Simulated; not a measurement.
# Quasiparticle gap of SbAs (honeycomb monolayer)

How far does one-shot GW move the PBEsol gap of SbAs (honeycomb monolayer)?

Program: an electronic-structure code. Level of theory: PBEsol, then G0W0 on it, plane waves, PAW. Results are calculated unless marked as measured.

## 1. Starting point

The cell holds 2 atoms: 1 As and 1 Sb. Cell: a = 3.773 Å, b = 3.773 Å, c = 26.200 Å, α = 90.0°, β = 90.0°, γ = 120.0°. Vacuum lies along c.

Coordinates:

```cif
data_structure
_symmetry_space_group_name_H-M 'P 1'
_symmetry_Int_Tables_number 1
_cell_length_a 3.7728
_cell_length_b 3.7728
_cell_length_c 26.2000
_cell_angle_alpha 90.000
_cell_angle_beta 90.000
_cell_angle_gamma 120.000
_cell_volume 322.97
loop_
_atom_site_label
_atom_site_type_symbol
_atom_site_fract_x
_atom_site_fract_y
_atom_site_fract_z
_atom_site_occupancy
As1 As 0.33333 0.66667 0.52884 1
Sb2 Sb 0.66667 0.33333 0.47116 1
```

The structure was relaxed with PBEsol-D3(BJ). The runs that relaxed it are not among those shown. Spin-orbit coupling is left out unless a step names it. The Coulomb interaction is cut off across the vacuum.

The logs state that the PAW files were generated under PBE.

## 2. Bands along the symmetry lines

Levels along a band path and on the mesh show where this functional puts the band edges.

This step: DFT, PBEsol, plane waves, PAW; PAW set soft_1.

input.yaml reads:

```yaml
crystal:
  lattice:
    - [3.7728062046, 0.0, 0.0]
    - [-1.8864031023, 3.2673460168, 0.0]
    - [0.0, 0.0, 26.2]
  atoms:
    - { symbol: As, position: [0.3333333333, 0.6666666667, 0.5288420073] }
    - { symbol: Sb, position: [0.6666666667, 0.3333333333, 0.4711579927] }
  periodic: [true, true, false]
kpoints:
  mp_grid: { grid: [6, 6, 1] }
  band_path:
    path:
      - [0, 0, 0]
      - [0.5, 0, 0]
      - [0.3333333333333, 0.3333333333333, 0]
      - [0, 0, 0]
    npoints: 10
hamiltonian:
  xc: pbesol
  pseudopotentials: { kind: paw, paw: { folder: soft_1 }, xc_functional: pbe }
scf:
  occupations: { method: fermi_dirac, width: 0.02 }
  n_extra_bands: 4
output:
  eigenvalues: true
  write_density: true
  write_potential: true
  elf: true
  volumetric_format: npy
```

Run with:

```bash
dft run input.yaml --threads 8 --pin off --max-ram 17510MiB --backend cpu --events-out ev --progress --plain --runs-dir out
```

Numbers of over 12 decimals in the logs are rounded to 6 here.

The program printed:

```text
scf.n_extra_bands = 4 over 15 filled bands (N_el = 30.0): the run solves 19 bands
Engine: dft, aarch64-unknown-linux-gnu
Pseudopotentials: kind: paw
Pseudopotential: As, paw, valence charge 15, recommended cutoff 420 eV (normal), soft_1/As.paw
Pseudopotential: Sb, paw, valence charge 15, recommended cutoff 420 eV (normal), soft_1/Sb.paw
Functional definition: PBEsol
  exchange = pbesol_x
  correlation = pbesol_c
Crystal: 2 atoms, lattice volume = 322.969 Å³
Basis set: ecut = 420 eV, 6315 PW (Γ)
Bands: 19, of which v1, the nominal top of the filled ones, is band 15 counted from 1 (14 counted from 0)
Symmetry: 6 space group operations
Space group: P3m1 (ITA 156), of the structure as read, at distance tolerance 6.9e-5 Å
k-points: 7 of 36 (time reversal used)
Non-local potential: As, projectors of the file, l = 0: 2, l = 1: 2, l = 2: 3, l = 3: 1
Non-local potential: Sb, projectors of the file, l = 0: 2, l = 1: 2, l = 2: 2, l = 3: 1
PAW form: soft (Blöchl's): semilocal exchange-correlation on the pseudo side does not see the compensation charge
PAW frozen core: As, regenerated for the run's functional, and the local potential with it (the file was generated under x = pbe(κ = 0.804, μ = 0.219515), c = pbe(β = 0.066725))
PAW frozen core: Sb, regenerated for the run's functional, and the local potential with it (the file was generated under x = pbe(κ = 0.804, μ = 0.219515), c = pbe(β = 0.066725))
PAW one-centre angular grid: As, 590 points (default); XC on 64 Gauss nodes
PAW one-centre angular grid: Sb, 590 points (default); XC on 64 Gauss nodes
Initial density: superposition of atomic densities (neutral atoms: chi_scale 0, normalization atom)
Initial wavefunctions: pseudopotential atomic-orbital guess
Functional: x = pbesol(κ = 0.804, μ = 0.123457), c = pbesol(β = 0.046)
iter 1 solved again at ethr=2.38e-3 eV; its pass at ethr=3.10e-3 eV (dr2=7.15e-1 eV) is discarded
SCF iter   1: F=—  HF=-11221.007795 eV  |F-HF|=—  |Δ(HF+E_count)|=         —  Δρ=1.07e-2  dr2=7.32e-1  ethr=2.38e-3  ⟨swp⟩=1.0  Hψ=1204  notcnv=0
preconditioner: auto → none  [insulator: Δε(μ)=1.550 eV  Ē_g=8.997 eV  σ=0.020 eV  W_gap=1.00  n_scr=14 (ndim 8)  ℏωp=6.5 eV  f_vac=0.772  D(μ)=0.00/eV (n_scr^D=0)  ε∞_Penn≈1.5]
SCF iter   2: F=—  HF=-11221.360717 eV  |F-HF|=—  |Δ(HF+E_count)|=   3.53e-1  Δρ=1.10e-2  dr2=4.37e0  ethr=2.38e-3  ⟨swp⟩=4.9  Hψ=434  notcnv=0  recentre
SCF iter   3: F=—  HF=-11220.934552 eV  |F-HF|=—  |Δ(HF+E_count)|=   4.26e-1  Δρ=7.28e-3  dr2=3.83e-1  ethr=2.38e-3  ⟨swp⟩=4.7  Hψ=415  notcnv=0
SCF iter   4: F=—  HF=-11220.884490 eV  |F-HF|=—  |Δ(HF+E_count)|=   5.01e-2  Δρ=3.98e-3  dr2=4.09e-2  ethr=1.28e-3  ⟨swp⟩=2.9  Hψ=292  notcnv=0
SCF iter   5: F=—  HF=-11220.877439 eV  |F-HF|=—  |Δ(HF+E_count)|=   7.05e-3  Δρ=5.29e-4  dr2=3.08e-3  ethr=1.36e-4  ⟨swp⟩=4.0  Hψ=251  notcnv=0
SCF iter   6: F=—  HF=-11220.877008 eV  |F-HF|=—  |Δ(HF+E_count)|=   4.31e-4  Δρ=2.67e-4  dr2=8.02e-5  ethr=1.03e-5  ⟨swp⟩=3.0  Hψ=223  notcnv=0
SCF iter   7: F=—  HF=-11220.877029 eV  |F-HF|=—  |Δ(HF+E_count)|=   2.08e-5  Δρ=8.39e-5  dr2=1.61e-5  ethr=2.67e-7  ⟨swp⟩=3.6  Hψ=296  notcnv=0
SCF iter   8: F=—  HF=-11220.877028 eV  |F-HF|=—  |Δ(HF+E_count)|=   3.03e-7  Δρ=8.44e-6  dr2=2.53e-7  ethr=5.37e-8  ⟨swp⟩=2.9  Hψ=178  notcnv=0
SCF iter   9: F=-11220.877028 eV  HF=-11220.877028 eV  |F-HF|=1.51e-10  |Δ(HF+E_count)|=   2.38e-8  Δρ=2.83e-6  dr2=1.83e-8  ethr=3.33e-10  ⟨swp⟩=7.1  Hψ=532  notcnv=0
SCF 1 converged in 9 iterations: F = -11220.877028 eV  dr2 = 1.83e-8
  greatest PAW one-centre occupation: 0.999 electrons in one spin orbital (limit 2), on the As atom at site 0 (counted from 0), in its partial waves of l = 2
NSCF: frozen V_eff on 31 k-points
WARN: The output density's exchange-correlation potential varies sharply where the density is thin. Do not read a vacuum level from v_tot or v_xc, or from such a field of the output density. On a cell that repeats whose density bears no net charge and no dipole along the vacuum's axis use v_es (v_loc + v_h of the components); under efield.dipole_correction with no amplitude use v_es + v_field, which holds any externa [...]
SCF converged after 9 iterations
Free energy (F): -11220.877028 eV
Harris-Foulkes:  -11220.877028 eV  (|F-HF|=1.51e-10)
Internal energy: -11220.877028 eV  (E = F + TS)
E sigma→0 (E₀):  -11220.877028 eV
Fermi energy:    -4.377919 eV
--- Per-component energies (eV) ---
  E_band       = -836.783338
  E_kinetic    = 259.916400
  E_local      = -40075.527268  (includes V_loc(G=0)·N_el)
  E_nonlocal   = -0.242971
  E_hartree    = 19806.475166
  E_xc         = -167.331356
  E_vxc        = -163.262102  (∫ρ·V_xc dr)
  E_paw        = -6438.876386  (= ΣΔE_a)
  E_vpaw       = -470.618311  (= ΣTr[D̂ρ^β])
  E_aug_tail   = 0.000128  (compensation charges beyond the density's cutoff)
  E_ewald      = 15393.410973
  E_core_change = 1.298285  (= ΣΔE_core)
  E_smearing   = -0.000000  (= −TS)
  E_closure    = -0.000000  (closes the sum)
  Σ components = -11220.877028   (vs F -11220.877028, Δ=0.00e0)
--- Band table (eV; the first three rows and the last of 7) ---
  k-point 0: bands = [... 11 lower, -11.9793, -5.8651, -5.0194, -5.0194, -3.1340, -1.6431, -1.6431, -0.5611]
  k-point 1: bands = [... 11 lower, -11.9245, -7.1296, -5.7082, -5.6467, -2.9450, -1.2705 (-1.2705°), -1.1164, -0.1030]
  k-point 2: bands = [... 11 lower, -12.4317, -8.6232, -6.4888, -5.9566, -3.7144, -1.6315, -0.8599, 0.7355]
  k-point 6: bands = [... 11 lower, -13.6806, -9.2544, -7.2872, -6.8944, -3.5632, -1.3737, -0.6066, 2.2750]
  ° read free of the cell's end (the report's vacuum.weakly_bound_levels)
```

The job ended after 2.1 s (8 threads of Arm Neoverse V1, shared host; peak memory 0.63 GiB).

Reading the cycles: dr2 is the Hartree energy of the density residual (eV), the measure of convergence; HF is the Harris–Foulkes estimate of the energy, which meets the free energy F at convergence.

Numbers from this step:

| Item | Value |
| --- | --- |
| filled bands | 15 |
| gap | 1.305 eV |
| valence top at | Γ |
| conduction bottom at | k = (0.000, 0.333, 0.000) |
| least direct gap | 1.885 eV |
| cell height | 26.2 Å |
| thickness between outer atoms | 1.511 Å |
| ionisation potential (top face) | 5.179 eV |
| electron affinity (top face) | 3.874 eV |

Over mesh and path the gap is 1.305 eV, from k = Γ to k = (0.000, 0.333, 0.000). The least direct gap found is 1.885 eV, at k = Γ. The program's warnings for this run: xc potential rough in thin density.

The electronic bands at the labelled points (eV, zero at the top of the highest nominally filled band):

| point | band 12 | band 13 | band 14 | band 15 | band 16 | band 17 | band 18 | band 19 |
| --- | --- | --- | --- | --- | --- | --- | --- | --- |
| Γ | -6.96 | -0.85 | 0.00 | 0.00 | 1.89 | 3.38 | 3.38 | 4.46 |
| halfway | -7.00 | -3.13 | -1.09 | -0.66 | 1.48 | 3.87 | 4.12 | 5.23 |
| M | -8.40 | -3.45 | -1.79 | -1.72 | 1.65 | 2.71 | 4.10 | 5.51 |
| halfway | -8.45 | -3.69 | -2.49 | -1.68 | 2.06 | 3.35 | 3.70 | 6.03 |
| K | -8.66 | -4.23 | -2.27 | -1.88 | 1.46 | 3.65 | 4.41 | 7.29 |
| halfway | -7.11 | -3.16 | -2.17 | -0.62 | 2.39 | 3.17 | 4.28 | 5.57 |
| Γ | -6.96 | -0.85 | 0.00 | 0.00 | 1.89 | 3.38 | 3.38 | 4.46 |

The electronic bands as a text plot (rows in eV, shown from -8.0 to 4.5 only):

```
    4.2 |+      +++++++++++++++      ++++++++     +++++++++     +
    3.7 | ++++++++++++         ++++++++++++++              +++++
    3.2 |+++++        ++++        ++         ++     +++++++++++++
    2.6 |   ++            ++++++++             ++++++++++++++
    2.1 |+++  ++               ++++++        +++++           ++++
    1.6 |       ++++    +++++++      ++++++++
    1.1 |           ++++
    0.6 |
    0.0 |***                                                 ****
   -0.5 | **********                                ************
   -1.0 |*****  ********                       *****     ********
   -1.5 |           ********************   ****       ***  **
   -2.0 |     **            ******      ***         **   **
   -2.5 |       **                *******  **     **  ***
   -3.1 |         **                         *********
   -3.6 |           *****************        *****
   -4.1 |                            ********
   -4.6 |
   -5.1 |
   -5.7 |
   -6.2 |
   -6.7 |*********                                    ***********
   -7.2 |         ****                            ****
   -7.7 |             ****                     ***
         Γ                   M           K                      Γ
```

ELF in the ca plane at fractional y = 0.333, with atoms of Sb within 0.2 Å of it. It is the smooth field of the valence electrons, not physical close to the nuclei.

Ten even steps from '0' (0.00) to '9' (0.86), each cell a mean:
```
00000000000002468865445654321000000000000000
00000000000024799853223442100000000000000000
00000000000136899741012331000000000000000000
00000000000136899741002331000000000000000000
00000000000024799853123432100000000000000000
00000000000002478865445654321000000000000000
00000000000000124555456666653200000000000000
00000000000000000112345667775310000000000000
00000000000000000112245667776310000000000000
00000000000000123454456666654210000000000000
```
Columns run along c (16.0 Å, from fractional 0.19 to 0.81 of the cell), rows up along a (3.8 Å). Atoms in or near the plane, at fractional coordinates: Sb at (0.47, 0.67).

Valence density in the ca plane at fractional y = 0.333, with atoms of Sb within 0.2 Å of it. It is the smooth field of the valence electrons, not physical close to the nuclei.

Ten steps, logarithmic in the rise over the least value, from '0' (0 e/Å³) to '9' (12 e/Å³), each cell a mean:
```
00000000000000000123332221100000000000000000
00000000000000001246764211000000000000000000
00000000000000001368985210000000000000000000
00000000000000001369995210000000000000000000
00000000000000001247874211000000000000000000
00000000000000000124443221100000000000000000
00000000000000000112222222100000000000000000
00000000000000000001112222110000000000000000
00000000000000000001112222110000000000000000
00000000000000000011222222100000000000000000
```
Columns run along c (16.0 Å, from fractional 0.19 to 0.81 of the cell), rows up along a (3.8 Å). Atoms in or near the plane, at fractional coordinates: Sb at (0.47, 0.67).

## 3. One-shot GW

G0W0 replaces the xc potential by a self-energy built once from the orbitals of the start. Levels are corrected in the window of bands that the input names, at points of the mesh.

This step: G0W0 on PBEsol, plane waves, PAW; PAW set soft_1.

input.yaml, the sections that differ from step 2:

```yaml
kpoints:
  mp_grid: { grid: [6, 6, 1] }
scf:
  occupations: { method: fixed }
  convergence: { dr2_threshold: 1.0e-10 }
gw:
  n_empty_bands: 476
  ecut_chi: 75.0
  qp_bands: [v2, c2]
  qp_kpoints: band_edges
  screening: { model: contour_deformation }
# crystal, hamiltonian: as in step 2
# output: removed
```

The program printed:

```text
[...]
Crystal: 2 atoms, lattice volume = 322.969 Å³
Basis set: ecut = 420 eV, 6315 PW (Γ)
Bands: 19, of which v1, the nominal top of the filled ones, is band 15 counted from 1 (14 counted from 0)
Symmetry: 6 space group operations
[...]
k-points: 7 of 36 (time reversal used)
[...]
SCF iter  11: F=-11220.877028 eV  HF=-11220.877028 eV  |F-HF|=1.82e-12  |Δ(HF+E_count)|=  6.91e-11  Δρ=1.14e-7  dr2=5.70e-11  ethr=1.00e-12  ⟨swp⟩=13.7  Hψ=847  notcnv=0
SCF 1 converged in 11 iterations: F = -11220.877028 eV  dr2 = 5.70e-11
[...]
NSCF: frozen V_eff on 7 k-points
G₀W₀ screening: q 1/7
[... further progress lines ...]
SCF converged after 11 iterations
Free energy (F): -11220.877028 eV
[...]
Internal energy: -11220.877028 eV  (E = F + TS)
E sigma→0 (E₀):  -11220.877028 eV
Fermi energy:    -5.019509 eV
[...]
--- Band table (eV; the first three rows and the last of 7) ---
  k-point 0: bands = [... 11 lower, -11.9793, -5.8651, -5.0195, -5.0195, -3.1341, -1.6432, -1.6432, -0.5611]
  k-point 1: bands = [... 11 lower, -11.9246, -7.1296, -5.7083, -5.6468, -2.9451, -1.2706 (-1.2706°), -1.1165, -0.1030]
  k-point 2: bands = [... 11 lower, -12.4318, -8.6232, -6.4889, -5.9566, -3.7145, -1.6316, -0.8600, 0.7355]
  k-point 6: bands = [... 11 lower, -13.6807, -9.2544, -7.2873, -6.8945, -3.5632, -1.3737, -0.6066, 2.2750]
  ° read free of the cell's end (the report's vacuum.weakly_bound_levels)
--- G₀W₀: contour deformation, 7 samples at zero and on the imaginary axis and 2 off it, 36 q-points, 476 empty bands' worth ---
  eigenvalues of the whole cell's RPA ε∞ on this k-mesh (on a slab, of 1 + 4πα/V) = 1.1522, 4.1561, 4.1561; static W/v taken at q = 0 is 0.466910
  gw.qp_kpoints: band_edges: 7 of 7 stored k-points solved, in 1 pass; an edge of the gap read off the rows below is read off those points alone
    ik  band        ε_KS         Σx   Σc(E_QP)       V_xc       Z   E_QP_lin       E_QP  E_QP is
     0    14     -5.0195   -15.8277     0.7200   -14.7207  0.7269    -5.4109    -5.4065  root
     0    15     -5.0195   -15.8277     0.7200   -14.7207  0.7269    -5.4109    -5.4065  root
     0    16     -3.1341    -9.2713    -3.4852   -13.3691  0.7449    -2.5086    -2.5214  root
     0    17     -1.6432    -9.3665    -3.9058   -13.8292  0.6998    -1.0683    -1.0863  root
     1    14     -5.7083   -13.5378     1.2017   -11.7490  0.7112    -6.3093    -6.2954  root
     1    15     -5.6468   -15.6265     0.9244   -14.2855  0.7218    -6.0690    -6.0633  root
     1    16     -2.9451    -8.8318    -3.4073   -12.7652  0.7324    -2.4091    -2.4191  root
     1    17     -1.2706    -7.8800    -3.6487   -12.0166  0.7197    -0.7813    -0.7827  root
     2    14     -6.4889   -15.6339     1.2983   -13.8774  0.7116    -6.9557    -6.9470  root
     2    15     -5.9566   -14.6210     1.1660   -12.9425  0.7090    -6.4793    -6.4691  root
     2    16     -3.7145    -8.0315    -3.0403   -11.4853  0.7390    -3.2957    -3.3010  root
     2    17     -1.6316    -7.0333    -3.7882   -11.2439  0.7146    -1.2044    -1.2092  root
     3    14     -6.8142   -15.6655     1.4487   -13.7449  0.7058    -7.2946    -7.2861  root
     3    15     -6.7370   -14.3805     1.4533   -12.4046  0.6943    -7.2759    -7.2595  root
     3    16     -3.3711    -8.3442    -3.2777   -12.0682  0.7339    -2.9181    -2.9247  root
     3    17     -2.3112    -7.1920    -3.3917   -10.9682  0.7211    -1.9218    -1.9267  root
     4    14     -7.1913   -15.0841     1.4364   -13.1997  0.6937    -7.6470    -7.6393  root
     4    15     -5.6415   -14.3444     1.1267   -12.6785  0.7129    -6.1916    -6.1807  root
     4    16     -2.6283    -8.2789    -3.2960   -12.0227  0.7261    -2.1721    -2.1806  root
     4    17     -1.8508    -8.4117    -3.7690   -12.6956  0.7154    -1.3223    -1.3359  root
     5    14     -7.7407   -15.0082     1.9157   -12.6024  0.6781    -8.2444    -8.2309  root
     5    15     -6.3466   -14.8157     1.3265   -12.9761  0.7027    -6.8712    -6.8597  root
     5    16     -2.9072    -7.8417    -3.2473   -11.5070  0.7253    -2.4827    -2.4892  root
     5    17     -1.8816    -7.5531    -3.6716   -11.6755  0.7184    -1.4261    -1.4309  root
     6    14     -7.2873   -15.2134     1.8283   -12.9189  0.6678    -7.7644    -7.7535  root
     6    15     -6.8945   -14.9781     1.5679   -12.8769  0.6938    -7.4431    -7.4278  root
     6    16     -3.5632    -7.4038    -3.0984   -10.9033  0.7332    -3.1570    -3.1621  root
     6    17     -1.3737    -7.3216    -3.8810   -11.6177  0.6866    -0.9500    -0.9586  root
```

Run time: 2.7 min. Hardware: 8 threads; peak memory 7.4 GiB.

Numbers from this step:

| Item | Value |
| --- | --- |
| bands summed | 491 |
| plane waves in the screening matrix | 499 |
| q-points in the mesh | 36 |
| G0W0 gap over the corrected points | 2.106 eV |
| k of the valence top | 0, 0, 0 |
| k of the conduction bottom | 0, 0.3333, 0 |
| starting gap on the mesh | 1.305 eV |
| Z at the valence top | 0.7269 |
| Z at the conduction bottom | 0.7390 |
| least direct G0W0 gap over the corrected points | 2.885 eV |

Over all 7 irreducible mesh points the G0W0 gap is 2.106 eV, from k = Γ to k = (0.000, 0.333, 0.000). The PBEsol gap of this run on the mesh is 1.305 eV. The two states that bound the G0W0 gap lie that far apart at the start, so the correction of the gap is 2.106 − 1.305 = +0.801 eV.

Labels follow the order of the start: v1 is the top filled band, c1 the lowest empty one; levels that stay degenerate share a row, the window can cut a multiplet, doubted levels are not marked in this list, bands outside the window were not corrected, and the list may be a part of the corrected levels. Levels before and after the correction, in eV, zero at the valence-band top of each column:

|  | conduction bottom | valence top |
| --- | --- | --- |
| Kohn-Sham | 1.31 | 0.00 |
| G0W0 | 2.11 | 0.00 |

|  | level | occupation | energy (eV) |
| --- | --- | --- | --- |
| Kohn-Sham | Γ v2-v1 | 2 | 0.000 |
| Kohn-Sham | Γ c1 | 0 | 1.885 |
| Kohn-Sham | Γ c2 | 0 | 3.376 |
| Kohn-Sham | (0 0.333 0) v2 | 2 | -1.469 |
| Kohn-Sham | (0 0.333 0) v1 | 2 | -0.937 |
| Kohn-Sham | (0 0.333 0) c1 | 0 | 1.305 |
| Kohn-Sham | (0 0.333 0) c2 | 0 | 3.388 |
| G0W0 | Γ v2-v1 | 2 | 0.000 |
| G0W0 | Γ c1 | 0 | 2.885 |
| G0W0 | Γ c2 | 0 | 4.320 |
| G0W0 | (0 0.333 0) v2 | 2 | -1.540 |
| G0W0 | (0 0.333 0) v1 | 2 | -1.063 |
| G0W0 | (0 0.333 0) c1 | 0 | 2.106 |
| G0W0 | (0 0.333 0) c2 | 0 | 4.197 |

The parts of the quasiparticle energy for the two states that bound the G0W0 gap, in eV on the run's own scale (QP = start + Σx + Σc − Vxc, with Σc at the quasiparticle energy):

| edge | k | band | start | Σx | Σc | Vxc | Z | QP |
| --- | --- | --- | --- | --- | --- | --- | --- | --- |
| valence top | Γ | 14 | −5.019 | −15.828 | 0.720 | −14.721 | 0.727 | −5.407 |
| conduction bottom | (0.000, 0.333, 0.000) | 16 | −3.715 | −8.031 | −3.040 | −11.485 | 0.739 | −3.301 |

(Continued in part 2 of 2.)

[Paths, hosts, dates, memory and timing lines, banners, echoed tables and standing remarks are left out of the program output.]

[Logs are printed without paths, hosts, clocks, repeated set-up lines and the standing remarks that a program may print on its own settings, such as how far it seeks lower states.]

[Runs of the session that timed out or met a known fault of the program may be left out.]

[Cells called generated may have been cut or substituted from an entry of the Crystallography Open Database or the Materials Project.]

[Hosts, paths, dates, database ids (printed as entryN), source tags and the programs' standing remarks are cut or masked in the printed files.]
